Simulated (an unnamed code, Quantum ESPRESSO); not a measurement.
# Gate doping of W2CO2 MXene, 1 layer, part 2 of 8

How rigid are the bands of W2CO2 MXene, 1 layer under field-effect doping?

Quantum ESPRESSO 7.5; plane-wave DFT, PBE, GBRV ultrasoft pseudopotentials; geometry by the unnamed code with PAW datasets.

So far: Set-up; Relaxation with the unnamed code.

## 3. Ground state: neutral sheet, no gate

The neutral sheet is the reference for densities and bands.

Level of this step: plane-wave DFT, PBE, GBRV ultrasoft pseudopotentials (Quantum ESPRESSO 7.5).

The input, g0.in:

```
&control
  prefix = 'g0'
  outdir = './out'
  pseudo_dir = './pseudo'
  calculation = 'scf'
  tprnfor = .true.
  tefield = .true.
  dipfield = .true.
/
&system
  ibrav = 0
  nat = 5
  ntyp = 3
  ecutwfc = 40
  ecutrho = 200
  occupations = 'smearing'
  smearing = 'fd'
  degauss = 0.004
  edir = 3
  emaxpos = 0.205356
  eopreg = 0.01
  eamp = 0.0
  nbnd = 28
/
&electrons
  conv_thr = 1e-07
  mixing_beta = 0.4
  electron_maxstep = 120
  mixing_mode = 'local-TF'
/
ATOMIC_SPECIES
  O   15.9990  o_pbe_v1.2.uspp.F.UPF
  W   183.8400  w_pbe_v1.2.uspp.F.UPF
  C   12.0110  c_pbe_v1.2.uspp.F.UPF
CELL_PARAMETERS angstrom
  3.11243113702313 0.00000000000000 -0.00000000000000
  -1.55621556851156 2.69544443219171 -0.00000000000000
  -0.00000000000000 -0.00000000000000 26.68439158190000
ATOMIC_POSITIONS crystal
  O   0.333333333333 0.666666666667 0.416100378644
  W   0.666666666667 0.333333333333 0.458617459418
  C   -0.000000000000 -0.000000000000 0.499999998077
  W   0.333333333333 0.666666666667 0.541382544234
  O   0.666666666667 0.333333333333 0.583899619627
K_POINTS automatic
  12 12 1 0 0 0
```

The run is started by

```
$ OMP_NUM_THREADS=1 mpirun -n 4 pw.x -nk 4 -in g0.in > g0.out
```

Output:

```text
Program PWSCF v.7.5 starts
[citation notice left out]

     Parallel version (MPI & OpenMP), running on       4 processor cores
     Number of MPI processes:                 4
     Threads/MPI process:                     1

     MPI processes distributed on     1 nodes
[...]
Current dimensions of program PWSCF are:
     Max number of different atomic species (ntypx) = 10
     Max number of k-points (npk) =  40000
     Max angular momentum in pseudopotentials (lmaxx) =  4
     Presently no symmetry can be used with electric field

     K-points division:     npool     =       4
     Subspace diagonalization in iterative solution of the eigenvalue problem:
     a serial algorithm will be used

     G-vector sticks info
     --------------------
     sticks:   dense  smooth     PW     G-vecs:    dense   smooth      PW
     Sum         475     379    121                72089    51713   10139

     Using Slab Decomposition

     bravais-lattice index     =            0
     lattice parameter (alat)  =       5.8816  a.u.
     unit-cell volume          =    1510.7202 (a.u.)^3
     number of atoms/cell      =            5
     number of atomic types    =            3
     number of electrons       =        44.00
     number of Kohn-Sham states=           28
     kinetic-energy cutoff     =      40.0000  Ry
     charge density cutoff     =     200.0000  Ry
     scf convergence threshold =      1.0E-07
     mixing beta               =       0.4000
     number of iterations used =            8  local-TF  mixing
     Exchange-correlation= SLA  PW   PBE  PBE
                           (   1   4   3   4   0   0   0)

     celldm(1)=   5.881642  celldm(2)=   0.000000  celldm(3)=   0.000000
     celldm(4)=   0.000000  celldm(5)=   0.000000  celldm(6)=   0.000000

     crystal axes: (cart. coord. in units of alat)
               a(1) = (   1.000000   0.000000  -0.000000 )
               a(2) = (  -0.500000   0.866025  -0.000000 )
               a(3) = (  -0.000000  -0.000000   8.573488 )

     reciprocal axes: (cart. coord. in units 2 pi/alat)
               b(1) = (  1.000000  0.577350  0.000000 )
               b(2) = (  0.000000  1.154701  0.000000 )
               b(3) = (  0.000000  0.000000  0.116639 )

     PseudoPot. # 1 for O  read from file:
     ./pseudo/o_pbe_v1.2.uspp.F.UPF
     Pseudo is Ultrasoft + core correction, Zval =  6.0
     Generated by new atomic code, or converted to UPF format
     Using radial grid of  737 points,  5 beta functions with:
                l(1) =   0
                l(2) =   0
                l(3) =   1
                l(4) =   1
                l(5) =   2
     Q(r) pseudized with  8 coefficients,  rinner =    0.900   0.900   0.900
                                                       0.900   0.900

     PseudoPot. # 2 for W  read from file:
     ./pseudo/w_pbe_v1.2.uspp.F.UPF
     Pseudo is Ultrasoft + core correction, Zval = 14.0
     Generated by new atomic code, or converted to UPF format
     Using radial grid of  923 points,  8 beta functions with:
                l(1) =   0
                l(2) =   0
                l(3) =   0
                l(4) =   1
                l(5) =   1
                l(6) =   2
                l(7) =   2
                l(8) =   3
     Q(r) pseudized with  6 coefficients,  rinner =    1.350   1.350   1.350
                                                       1.350   1.350   1.350
                                                       1.350

     PseudoPot. # 3 for C  read from file:
     ./pseudo/c_pbe_v1.2.uspp.F.UPF
     Pseudo is Ultrasoft + core correction, Zval =  4.0
     Generated by new atomic code, or converted to UPF format
     Using radial grid of  721 points,  4 beta functions with:
                l(1) =   0
                l(2) =   0
                l(3) =   1
                l(4) =   1
     Q(r) pseudized with  8 coefficients,  rinner =    1.100   1.100   1.100

     atomic species   valence    mass     pseudopotential
     O                 6.00    15.99900     O ( 1.00)
     W                14.00   183.84000     W ( 1.00)
     C                 4.00    12.01100     C ( 1.00)

     No symmetry found

   Cartesian axes

     site n.     atom                  positions (alat units)
         1        O      tau(   1) = (  -0.0000000   0.5773503   3.5674317  )
         2        W      tau(   2) = (   0.5000000   0.2886751   3.9319514  )
         3        C      tau(   3) = (   0.0000000  -0.0000000   4.2867441  )
         4        W      tau(   4) = (  -0.0000000   0.5773503   4.6415368  )
         5        O      tau(   5) = (   0.5000000   0.2886751   5.0060565  )

     number of k points=    74  Fermi-Dirac smearing, width (Ry)=  0.0040
                       cart. coord. in units 2pi/alat
        k(    1) = (   0.0000000   0.0000000   0.0000000), wk =   0.0138889
        k(    2) = (   0.0000000   0.0962250   0.0000000), wk =   0.0277778
        k(    3) = (   0.0000000   0.1924501   0.0000000), wk =   0.0277778
        k(    4) = (   0.0000000   0.2886751   0.0000000), wk =   0.0277778
        k(    5) = (   0.0000000   0.3849002   0.0000000), wk =   0.0277778
        k(    6) = (   0.0000000   0.4811252   0.0000000), wk =   0.0277778
        k(    7) = (   0.0000000  -0.5773503   0.0000000), wk =   0.0138889
        k(    8) = (   0.0833333   0.0481125   0.0000000), wk =   0.0277778
        k(    9) = (   0.0833333   0.1443376   0.0000000), wk =   0.0277778
        k(   10) = (   0.0833333   0.2405626   0.0000000), wk =   0.0277778
[...]
k(   74) = (  -0.5000000  -0.8660254   0.0000000), wk =   0.0138889

     Dense  grid:    72089 G-vectors     FFT dimensions: (  27,  27, 240)

     Smooth grid:    51713 G-vectors     FFT dimensions: (  24,  24, 216)

     Initial potential from superposition of free atoms

     starting charge      43.7993, renormalised to      44.0000

     negative rho (up, down):  1.303E-01 0.000E+00

     Adding external electric field

     Computed dipole along edir(3) :
        Dipole                0.0000 Ry au,          0.0000 Debye
        Dipole field          0.0000 Ry au,

        Potential amp.       -0.0000 Ry
        Total length         49.9219 bohr

     Starting wfcs are   38 randomized atomic wfcs

     Self-consistent Calculation

[...]
negative rho (up, down):  1.354E-01 0.000E+00

[...]
Dipole               -0.0576 Ry au,         -0.1464 Debye
[...]
total energy              =    -394.38214322 Ry
     estimated scf accuracy    <       0.00038741 Ry

     iteration # 11     ecut=    40.00 Ry     beta= 0.40
[...]
negative rho (up, down):  1.360E-01 0.000E+00

[...]
Dipole               -0.0288 Ry au,         -0.0732 Debye
[...]
total energy              =    -394.38210048 Ry
     estimated scf accuracy    <       0.00018503 Ry

     iteration # 12     ecut=    40.00 Ry     beta= 0.40
[...]
negative rho (up, down):  1.360E-01 0.000E+00

[...]
Dipole               -0.0142 Ry au,         -0.0361 Debye
[...]
total energy              =    -394.38210284 Ry
     estimated scf accuracy    <       0.00011188 Ry

     iteration # 13     ecut=    40.00 Ry     beta= 0.40
[...]
negative rho (up, down):  1.364E-01 0.000E+00

[...]
Dipole               -0.0027 Ry au,         -0.0068 Debye
[...]
total energy              =    -394.38209945 Ry
     estimated scf accuracy    <       0.00002690 Ry

     iteration # 14     ecut=    40.00 Ry     beta= 0.40
[...]
negative rho (up, down):  1.364E-01 0.000E+00

[...]
Dipole               -0.0029 Ry au,         -0.0073 Debye
[...]
total energy              =    -394.38210058 Ry
     estimated scf accuracy    <       0.00001129 Ry

     iteration # 15     ecut=    40.00 Ry     beta= 0.40
[...]
negative rho (up, down):  1.365E-01 0.000E+00

[...]
Dipole               -0.0031 Ry au,         -0.0079 Debye
[...]
total energy              =    -394.38210087 Ry
     estimated scf accuracy    <       0.00000349 Ry

     iteration # 16     ecut=    40.00 Ry     beta= 0.40
[...]
negative rho (up, down):  1.366E-01 0.000E+00

[...]
Dipole               -0.0011 Ry au,         -0.0028 Debye
[...]
total energy              =    -394.38210038 Ry
     estimated scf accuracy    <       0.00000213 Ry

     iteration # 17     ecut=    40.00 Ry     beta= 0.40
[...]
negative rho (up, down):  1.366E-01 0.000E+00

[...]
Dipole               -0.0005 Ry au,         -0.0013 Debye
[...]
total energy              =    -394.38210046 Ry
     estimated scf accuracy    <       0.00000039 Ry

     iteration # 18     ecut=    40.00 Ry     beta= 0.40
[...]
negative rho (up, down):  1.366E-01 0.000E+00

[...]
Dipole                0.0001 Ry au,          0.0002 Debye
[...]
total energy              =    -394.38210045 Ry
     estimated scf accuracy    <       0.00000011 Ry

     iteration # 19     ecut=    40.00 Ry     beta= 0.40
[...]
negative rho (up, down):  1.365E-01 0.000E+00

[...]
Dipole               -0.0002 Ry au,         -0.0004 Debye
[...]
End of self-consistent calculation

          k = 0.0000 0.0000 0.0000 (  6383 PWs)   bands (ev):

   -76.0467 -75.9890 -40.5966 -40.1111 -40.1111 -40.0182 -40.0090 -40.0090
   -20.0304 -19.7712 -14.1215  -9.0577  -7.7815  -7.7815  -5.8234  -5.8234
    -5.3483  -3.1911  -3.1034  -3.1034  -2.8513  -2.8513  -1.0584   0.4225
     0.4225   1.1657   1.8308   1.8308

          k = 0.0000 0.0962 0.0000 (  6377 PWs)   bands (ev):

   -76.0442 -75.9883 -40.5869 -40.1613 -40.1226 -40.0366 -40.0116 -40.0024
   -19.9682 -19.7386 -14.1317  -8.9342  -7.7839  -7.6859  -6.0493  -5.7753
    -5.2032  -4.0095  -3.7528  -3.0719  -2.4579  -2.1909  -0.9650   0.5238
     0.5340   1.3106   1.7275   1.8729

          k = 0.0000 0.1925 0.0000 (  6394 PWs)   bands (ev):

   -76.0373 -75.9864 -40.5637 -40.2686 -40.1528 -40.1066 -40.0197 -39.9908
   -19.8107 -19.6552 -14.1251  -8.6074  -7.7626  -7.4404  -6.4599  -5.6882
    -5.1343  -4.8783  -4.3159  -3.1846  -2.4974  -1.5551  -0.5497   0.6941
     0.9116   1.6591   1.7691   1.9542

          k = 0.0000 0.2887 0.0000 (  6440 PWs)   bands (ev):

   -76.0274 -75.9843 -40.5446 -40.3950 -40.1912 -40.1855 -40.0336 -39.9960
   -19.6281 -19.5565 -14.0216  -8.3393  -7.6891  -7.1830  -6.7214  -5.9319
    -5.6647  -4.6935  -4.5118  -3.6003  -2.6994  -1.0252  -0.0123   0.7748
     1.4342   1.7406   2.0650   2.6108

          k = 0.0000 0.3849 0.0000 (  6458 PWs)   bands (ev):

   -76.0165 -75.9831 -40.5670 -40.4989 -40.2280 -40.2253 -40.0491 -40.0156
   -19.4880 -19.4743 -13.7796  -8.7030  -7.4570  -7.0962  -6.6887  -6.0008
    -5.6136  -5.0123  -4.3944  -3.6964  -2.9322  -0.4771   0.3840   0.8460
     1.6044   1.7340   2.4503   3.7626

          k = 0.0000 0.4811 0.0000 (  6448 PWs)   bands (ev):

   -76.0074 -75.9835 -40.6293 -40.5516 -40.2538 -40.2156 -40.0611 -40.0425
   -19.4404 -19.3976 -13.4778  -9.3036  -7.2287  -7.1518  -6.4494  -5.8188
    -5.5114  -5.4198  -4.1798  -3.6329  -3.0078   0.0316   0.3873   1.1575
     1.5131   1.5654   2.8672   4.9049

[...]
the Fermi energy is    -0.2455 ev

!    total energy              =    -394.38210044 Ry
     estimated scf accuracy    <       0.00000003 Ry
     smearing contrib. (-TS)   =      -0.00094431 Ry
     internal energy E=F+TS    =    -394.38115613 Ry

     The total energy is F=E-TS. E is the sum of the following terms:
     one-electron contribution =   -4426.04871162 Ry
     hartree contribution      =    2210.42381570 Ry
     xc contribution           =    -100.71541624 Ry
     ewald contribution        =    1921.95915603 Ry
     electric field correction =       0.00000000 Ry

     convergence has been achieved in  19 iterations

     negative rho (up, down):  1.365E-01 0.000E+00

     Forces acting on atoms (cartesian axes, Ry/au):

     atom    1 type  1   force =    -0.00000007   -0.00000000   -0.00365002
     atom    2 type  2   force =    -0.00000012   -0.00000028   -0.00057656
     atom    3 type  3   force =     0.00000004    0.00000001   -0.00000807
     atom    4 type  2   force =     0.00000006    0.00000024    0.00058001
     atom    5 type  1   force =     0.00000008    0.00000003    0.00365464

     Total force =     0.005230     Total SCF correction =     0.000751
     SCF correction compared to forces is large: reduce conv_thr to get better values

[...]
=------------------------------------------------------------------------------=
   JOB DONE.
=------------------------------------------------------------------------------=
[key lines of the parts left out:]
Dipole field         -0.0000 Ry au,
```

This step gave:

| Property | Result |
| --- | --- |
| free energy | -5365.8418 eV |
| energy at zero smearing | -5365.8354 eV |
| Fermi energy | -0.2455 eV |
| dipole along the normal | -8.33e-5 e·Å |
| valence top, on the run's zero | 0.2533 eV |
| conduction bottom, on the run's zero | -1.058 eV |

By band count these two levels touch or overlap: there is no gap, and they are no band edges.

The run needed 19 iterations to bring the estimated error under 1e-07 Ry.

## 4. Valence density

The density shows how far the electrons spill into the vacuum.

The input, g0.rho.in:

```
&inputpp
  prefix = 'g0'
  outdir = './out'
  filplot = 'g0.rho.dat'
  plot_num = 0
/
```

The run is started by

```
$ OMP_NUM_THREADS=1 mpirun -n 4 pp.x -in g0.rho.in > g0.rho.out
```

Output:

```text
[banner, memory and clock lines left out]
Program POST-PROC v.7.5 starts

          URL

     ./out/g0.save/

     IMPORTANT: XC functional enforced from input :
     Exchange-correlation= PBE
                           (   1   4   3   4   0   0   0)
     Any further DFT definition will be discarded
     Please, verify this is what you really want

     negative rho (up, down):  1.365E-01 0.000E+00

     Adding external electric field

     Computed dipole along edir(3) :
        Dipole               -0.0002 Ry au,         -0.0004 Debye
        Dipole field         -0.0000 Ry au,

        Potential amp.        0.0001 Ry
        Total length         49.9219 bohr

     Calling punch_plot, plot_num =   0
     Writing data to file  g0.rho.dat
     Message from routine chdens:
     namelist plot not found or invalid, exiting
```

Read from the output:

```
electrons by integration : 44.00 e
```

The valence density, planar mean oscillates, so the rows of the table below give means over windows of 1.33 Å about each position, cut where the curve ends. Its maxima inside the range that stand out by 2 % of the span (Å: e/Å³): 11.1: 0.896, 12.0: 1.23, 12.5: 1.26, 14.2: 1.26, 14.7: 1.23, 15.6: 0.896. Its minima: 11.5: 0.804, 12.2: 1.19, 13.3: 0.684, 14.5: 1.19, 15.2: 0.804.

Mean over planes. Table of valence density, planar mean by z; means over each step:

```
z (Å)  valence density, planar mean (e/Å³)
 7.32                               6.3e-6
 8.64                               5.6e-4
 9.98                               0.0786
11.30                                0.845
12.64                                 1.03
13.96                                0.992
15.30                                0.894
16.62                                0.107
17.95                               7.5e-4
19.29                               8.3e-6
```

Valence density in the ca plane at fractional y = 0.333, with atoms of W and O within 0.2 Å of it. It is the smooth field of the valence electrons, not physical close to the nuclei.

Ten steps, logarithmic in the rise over the least value, from '0' (0.0 e/Å³) to '9' (6.7 e/Å³), each cell a mean:
```
00000000000000001235776444344664210000000000
00000000000000001248998543346897410000000000
00000000000000001259749643347998420000000000
00000000000000001248998543346886310000000000
00000000000000001335675444444554200000000000
00000000000000012344444445554321100000000000
00000000000000013443334455554321000000000000
00000000000000012344444444544332100000000000
```
Columns run along c (16.0 Å, from fractional 0.18 to 0.78 of the cell), rows up along a (3.1 Å). Atoms in or near the plane, at fractional coordinates: W at (0.46, 0.67), O at (0.58, 0.67).

## 5. Electrostatic potential

The neutral sheet's potential is written as the reference.

The input, g0.pot.in:

```
&inputpp
  prefix = 'g0'
  outdir = './out'
  filplot = 'g0.pot.dat'
  plot_num = 11
/
```

The run is started by

```
$ OMP_NUM_THREADS=1 mpirun -n 4 pp.x -in g0.pot.in > g0.pot.out
```

(Part 2 of 8 ends here.)

[Logs are printed without paths, hosts, clocks, repeated set-up lines and the standing remarks that a program may print on its own settings, such as how far it seeks lower states.]

[Hosts, paths, dates, database ids (printed as entryN), source tags and the programs' standing remarks are cut or masked in the printed files.]

[Maps of the electrostatic potential energy from the unnamed code leave out the sawtooth potential of an applied field or a dipole correction, so their vacuum need not be flat; planar profiles and work functions include it.]
